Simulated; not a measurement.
### Stretching the Nb chain started as a zigzag

The cell holds 2 atoms: 2 Nb. Cell: a = 9.000 Å, b = 7.500 Å, c = 3.659 Å, α = 90.0°, β = 90.0°, γ = 90.0°. Vacuum lies along a and b. The structure's axis is c.

```xyz
2
Lattice="9.0000 0.0000 0.0000 0.0000 7.5000 0.0000 0.0000 0.0000 3.6593" Properties=species:S:1:pos:R:3
Nb    3.7990    3.7500    0.0000
Nb    5.2010    3.7500    1.8296
```

* method: DFT PBE, plane waves, PAW; relaxation at a fixed period (and 2 further levels or steps)
* program: unnamed code
* settings of one run: stretch 1.3, cutoff 420 eV, 1×1×22 k-mesh, Fermi-Dirac occupations, smearing width 0.05 eV, collinear spin, starting moments 2 2 μB
* cost: 20 runs, 18 min in all on 4 threads of Arm Neoverse V1, shared host (the runs of this entry)
* notes: In doubt: warnings of the run leave room for a lower electronic state (in some of the runs), so energies may not be the lowest and differences between runs may mislead. Values taken over the cell’s volume include its vacuum. The program’s warnings: earlier solves read negative, negative dielectric reading and seeded moment not kept.
* relaxed cell length: 2.815 Å
* conductance at period × 0.88: 4.00 G₀
* conductance at period × 1.0: 3.97 G₀
* conductance at period × 1.13: 3.00 G₀
* conductance at period × 1.3: 2.78 G₀
* absolute moment at period × 0.88: 0 μB
* absolute moment at period × 1.0: 0 μB
* absolute moment at period × 1.3: 0 μB

No moment survives at any length. The conductance goes from 4.00 G₀ at the shortest period to 2.78 G₀ at the longest, as band edges move through the Fermi level.

[Logs are printed without paths, hosts, clocks, repeated set-up lines and the standing remarks that a program may print on its own settings, such as how far it seeks lower states.]

[Hosts, paths, dates, database ids (printed as entryN), source tags and the programs' standing remarks are cut or masked in the printed files.]
